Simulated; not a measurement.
# What other settings do to the phonons of (AlN)3(SiC)1 [0001] superlattice, started as wurtzite, part 2 of 2

Wanted: the effect of changed and faulty phonon settings on (AlN)3(SiC)1 [0001] superlattice, started as wurtzite.

DFT PBE, scalar-relativistic, plane waves, PAW.

So far. Step 2 (Zone-centre response): Before it was imposed, the acoustic sum rule was missed by 0.0014 eV/Å² and the charge sum rule by 0.0046 e. Small misses are needed for a sound result but don't prove that mesh and cutoff are converged. The lowest optical mode is real, 165 cm⁻¹.

The structure was built from a prototype and need not be the compound's stable phase.

### Step 3. Test: a smaller cell

The change under test: a smaller cell. A smaller cell should stiffen most modes. Against the base run the input also has a 2×2×1 q mesh and a cap on SCF iterations.

The input, input.yaml:

```yaml
crystal:
  lattice:
    - [2.9864311381, 0.0, 0.0]
    - [-1.493215569, 2.5863252323, 0.0]
    - [0.0, 0.0, 9.5573334427]
  atoms:
    - { symbol: Al, position: [0.3333333333, 0.6666666667, -0.0015207932] }
    - { symbol: Al, position: [0.6666666667, 0.3333333333, 0.2447516055] }
    - { symbol: Al, position: [0.3333333333, 0.6666666667, 0.4901601022] }
    - { symbol: C, position: [0.6666666667, 0.3333333333, 0.9339996743] }
    - { symbol: "N", position: [0.3333333333, 0.6666666667, 0.1940469171] }
    - { symbol: "N", position: [0.6666666667, 0.3333333333, 0.4398353994] }
    - { symbol: "N", position: [0.3333333333, 0.6666666667, 0.6870855297] }
    - { symbol: Si, position: [0.6666666667, 0.3333333333, 0.7616415651] }
kpoints:
  mp_grid: { grid: [12, 12, 4] }
hamiltonian:
  xc: pbe
scf:
  occupations: { method: fixed }
  max_iter: 70
output:
  eigenvalues: true
phonons:
  method: dfpt
  dielectric: true
  rigid_motions: translations
  qmesh: [2, 2, 1]
  temperatures: { t_max: 1000, t_step: 50 }
  qpath:
    path:
      - [[0.0, 0.0, 0.0], [0.5, 0.0, 0.0], [0.33333333, 0.33333333, 0.0], [0.0, 0.0, 0.0], [0.0, 0.0, 0.5], [0.5, 0.0, 0.5], [0.33333333, 0.33333333, 0.5], [0.0, 0.0, 0.5]]
      - [[0.5, 0.0, 0.5], [0.5, 0.0, 0.0]]
      - [[0.33333333, 0.33333333, 0.5], [0.33333333, 0.33333333, 0.0]]
    npoints: 10
```

Command:

```sh
$ dft run input.yaml --threads 8 --pin off --max-ram 14336MiB --backend cpu --events-out ev --progress --plain --runs-dir out
```

Numbers of over 12 decimals in the logs are rounded to 6 here.

The log of the run:

```text
Warning: phonons: the dynamical matrix that this run interpolates holds no multipole term above the dipole-dipole one, and a site of this crystal is no centre of inversion, so its interpolated transverse optical and acoustic branches and sound speeds can stay off near Gamma, and the density of states and the thermodynamics with them. What a run solves at a wave vector of phonons.qpoints, Gamma apart, where the deck admits one, is free of this, and under fd what a larger phonons.supercell samples
[...]
Crystal: 8 atoms, lattice volume = 73.820 Å³
Basis set: ecut = 420 eV, 1399 PW (Γ), exchange–correlation on 40×40×128 points (8 copies of the dense FFT grid, shifted against one another)
Bands: 24, of which v1, the nominal top of the filled ones, is band 16 counted from 1 (15 counted from 0)
Symmetry: 6 space group operations
k-points: 164 of 576 (irreducible under 2 space group operations, time reversal used)
[...]
SCF iter   1: F=—  HF=-3656.663337 eV  |F-HF|=—  |Δ(HF+E_count)|=         —  Δρ=8.37e-3  dr2=3.15e-1  ethr=1.77e-3  ⟨swp⟩=5.0  Hψ=18013  notcnv=0  defer=949
[...]
SCF iter  11: F=-3656.586932 eV  HF=-3656.586932 eV  |F-HF|=1.09e-11  |Δ(HF+E_count)|=  5.82e-11  Δρ=2.57e-7  dr2=5.06e-11  ethr=1.00e-12  ⟨swp⟩=14.0  Hψ=28702  notcnv=0
SCF 1 converged in 11 iterations: F = -3656.586932 eV  dr2 = 5.06e-11
[...]
Bands: 17, of which v1, the nominal top of the filled ones, is band 16 counted from 1 (15 counted from 0)
k-points: 156 of 576 (irreducible under 2 space group operations, time reversal used)
[...]
Eigensolver: Dense (156 Hₖ)
SCF iter   1: F=—  HF=-3656.573960 eV  |F-HF|=—  |Δ(HF+E_count)|=         —  Δρ=2.59e-4  dr2=9.71e-6  ethr=1.00e-1
[...]
SCF iter   5: F=-3656.573971 eV  HF=-3656.573971 eV  |F-HF|=3.02e-10  |Δ(HF+E_count)|=   3.13e-8  Δρ=3.12e-6  dr2=5.30e-9  ethr=5.11e-10
SCF 1 converged in 5 iterations: F = -3656.573971 eV  dr2 = 5.30e-9
[...]
NSCF: frozen V_eff on 69 k-points
[...]
DFPT response loops at q = (0, -0.5, 0) (fractional): preconditioner auto → Resta (q_TF=auto, 2.373 Å⁻¹)  ε∞=7.5 (no band partly filled); β = 1.00, the filter's whole step (`scf.mixing.beta` (0.50) is not read by the response loops at its default; to damp them type it under 1.00, their step now; it binds the ground state too); Broyden in place of MSR1
SCF converged after 11 iterations
Free energy (F): -3656.586932 eV
[...]
Internal energy: -3656.586932 eV  (E = F + TS)
E sigma→0 (E₀):  -3656.586932 eV
Fermi energy:    11.379886 eV
[...]
--- Band table (eV; the first three rows and the last of 164) ---
  k-point 0: bands = [... 12 lower, 8.4552, 9.1431, 11.3799, 11.3799, 12.8375, 15.2551, 16.6953, 17.5366, ... 4 higher]
  k-point 1: bands = [... 12 lower, 8.4559, 8.7862, 11.3799, 11.3799, 12.9449, 15.2850, 16.5875, 17.5322, ... 4 higher]
  k-point 2: bands = [... 12 lower, 8.4565, 8.4565, 11.3799, 11.3799, 13.0465, 15.3198, 16.4797, 17.5277, ... 4 higher]
  k-point 163: bands = [... 12 lower, 6.5998, 7.7199, 8.4213, 8.7076, 14.2904, 15.2831, 16.3535, 16.7060, ... 4 higher]
[...]
ASR residual: 3.707e-3 → 0.000e0 eV/Å²; symmetrization residual: 1.085e-4 eV/Å²
[...]
ε∞ (high-frequency dielectric tensor):
        4.955105    -0.000000     0.000000
       -0.000000     4.955105    -0.000000
        0.000000    -0.000000     5.247876
  ε⁰ (static dielectric tensor: ions relaxed, cell fixed):
        9.075474    -0.000000     0.000000
        0.000000     9.075474    -0.000000
        0.000000    -0.000000     9.921181
  ε⁰ − ε∞ (ionic part):
        4.120369     0.000000     0.000000
        0.000000     4.120369    -0.000000
        0.000000    -0.000000     4.673305
[...]
Born effective charges Z* (e; rows j = field, columns β = displacement):
    site 0:
         2.43054   -0.00000    0.00000
        -0.00000    2.43054   -0.00000
         0.00000   -0.00000    2.30673
    site 1:
         2.48161   -0.00000    0.00000
        -0.00000    2.48161   -0.00000
         0.00000   -0.00000    3.01993
    site 2:
         2.48787   -0.00000    0.00000
        -0.00000    2.48787   -0.00000
         0.00000   -0.00000    3.17910
    site 3:
        -2.85161    0.00000   -0.00000
         0.00000   -2.85161    0.00000
        -0.00000    0.00000   -2.47433
    site 4:
        -2.49684    0.00000   -0.00000
        -0.00000   -2.49684    0.00000
        -0.00000    0.00000   -3.02675
    site 5:
        -2.48141    0.00000   -0.00000
         0.00000   -2.48141    0.00000
        -0.00000    0.00000   -3.08614
    site 6:
        -2.67300    0.00000   -0.00000
         0.00000   -2.67300    0.00000
        -0.00000    0.00000   -2.73733
    site 7:
         3.10283    0.00000    0.00000
        -0.00000    3.10283   -0.00000
         0.00000   -0.00000    2.81880
  Z* charge neutrality: 2.748e-3 e pre-enforcement
[...]
optical modes at Γ without the LO–TO term, one row a degenerate level:
      ω (cm⁻¹)  modes    IR ((D/Å)²/amu)
        155.55      2             0.4457
        170.67      2             0.0243
        229.48      2             0.2533
        372.83      1             0.1642
        409.45      1             0.3328
        555.93      2            37.6475
        593.37      1             5.7239
        690.06      1            63.7367
        816.71      1             0.3090
        852.24      2            29.3983
        855.83      2            28.6300
        879.43      2            46.2329
        896.25      1             0.2509
       1242.10      1            11.8772
  optical modes at Γ + LO–TO along q̂ = [1.0000, 0.0000, 0.0000]:
      ω (cm⁻¹)  modes    IR ((D/Å)²/amu)
        155.55      1             0.2229
        157.79      1             0.0650
        170.67      1             0.0121
        170.80      1             0.0048
        229.48      1             0.1266
        230.37      1             0.0383
        372.83      1             0.1642
        409.45      1             0.3328
        555.93      1            18.8237
        593.37      1             5.7239
        608.34      1             5.4204
        690.06      1            63.7367
        816.71      1             0.3090
        852.24      1            14.6991
        853.94      1             0.0094
        855.83      1            14.3150
        867.68      1             0.2671
        879.43      1            23.1165
        896.25      1             0.2509
       1050.59      1            65.5111
       1242.10      1            11.8772
  optical modes at Γ + LO–TO along q̂ = [0.0000, 1.0000, 0.0000]:
      ω (cm⁻¹)  modes    IR ((D/Å)²/amu)
        155.55      1             0.2229
        157.79      1             0.0650
        170.67      1             0.0121
        170.80      1             0.0048
        229.48      1             0.1266
        230.37      1             0.0383
        372.83      1             0.1642
        409.45      1             0.3328
        555.93      1            18.8237
        593.37      1             5.7239
        608.34      1             5.4204
        690.06      1            63.7367
        816.71      1             0.3090
        852.24      1            14.6991
        853.94      1             0.0094
        855.83      1            14.3150
        867.68      1             0.2671
        879.43      1            23.1165
        896.25      1             0.2509
       1050.59      1            65.5111
       1242.10      1            11.8772
  optical modes at Γ + LO–TO along q̂ = [0.0000, 0.0000, 1.0000]:
      ω (cm⁻¹)  modes    IR ((D/Å)²/amu)
        155.55      2             0.4457
        170.67      2             0.0243
        229.48      2             0.2533
        373.36      1             0.0308
        410.41      1             0.0610
        555.93      2            37.6475
        599.86      1             0.3298
        815.53      1             0.3909
        852.24      2            29.3983
        855.83      2            28.6300
        879.43      2            46.2329
        889.59      1            13.2783
        914.86      1            42.8143
       1280.85      1            25.4895
--- Phonons (arbitrary-q DFPT): 2 irreducible q on the 2×2×1 mesh ---
  q = [0.0000, 0.0000, 0.0000] (star 1, of the zone-centre solve; hermiticity 4.57e-8, symmetrization 1.82e-6): -0.00 -0.00 0.00 155.55 155.55 170.67 170.67 229.48 229.48 372.83 409.45 555.93 555.93 593.37 690.06 816.71 852.24 852.24 855.83 855.83 879.43 879.43 896.25 1242.10
  q = [0.0000, -0.5000, 0.0000] (star 3, 24 solved perturbations on 164 of 576 k-point pairs; hermiticity 3.61e-5, symmetrization 5.12e-6): 188.33 224.46 261.30 262.06 304.93 307.39 326.03 401.03 541.16 542.13 547.72 633.36 643.22 696.65 725.19 747.08 767.56 859.79 872.63 873.99 881.40 908.31 951.83 1146.25
  sum rule: each row above includes the acoustic sum rule's correction from the zone centre's row sums; it moved no ω² by more than (6.11 cm⁻¹)²
  mesh force constants: q→R imaginary residual 9.52e-18; ASR residual 3.707e-3 → 0.000e0 eV/Å²; symmetrization residual 4.974e-14 eV/Å²
  interpolated dispersion: 94 rows × 24 modes
  density of states and harmonic sums: on the 24×24×7 q-mesh, interpolated from the force constants of a 2×2×1 supercell (with the dipole–dipole term)
  largest difference from the sums on the solved wave vectors: F 5.85e-2 eV, S 1.25e-4 and C_V 6.32e-5 eV/K
  zero-point energy: 0.886556 eV/cell   skipped modes (ω ≤ 0): 3   left out of the sums: 3.10e-5 of the cell's modes: C_V's classical limit lies that fraction below 3 k_B per atom; for a crystal, a wire or a layer, F and S can be off by more, and a phonons.interpolated_qmesh denser along its periods is the remedy for the sampling
```

Wall time 2.3 min (8 threads of Arm Neoverse V2, shared host); peak memory 1.6 GiB; 17 min of CPU time.

The run finished. A setting was moved off its sound value on purpose, so it serves as a test and not as the result.

The fault put into the input: a cell 5 % too short on each side.

### Step 4. Results

```
highest optical mode at the zone centre (no LO-TO term), base : 1025 cm⁻¹
lowest optical zone-centre mode, base                         : 165 cm⁻¹
```

What this shows: With a smaller cell the modes at Γ move by up to 217.1 cm⁻¹, and the result is not to be trusted. The starting cell was built on a prototype and not taken from a measurement, so the phase need not exist. These are harmonic frequencies at zero temperature: anharmonic shifts, linewidths and thermal expansion are left out.

[Logs are printed without paths, hosts, clocks, repeated set-up lines and the standing remarks that a program may print on its own settings, such as how far it seeks lower states.]

[Hosts, paths, dates, database ids (printed as entryN), source tags and the programs' standing remarks are cut or masked in the printed files.]
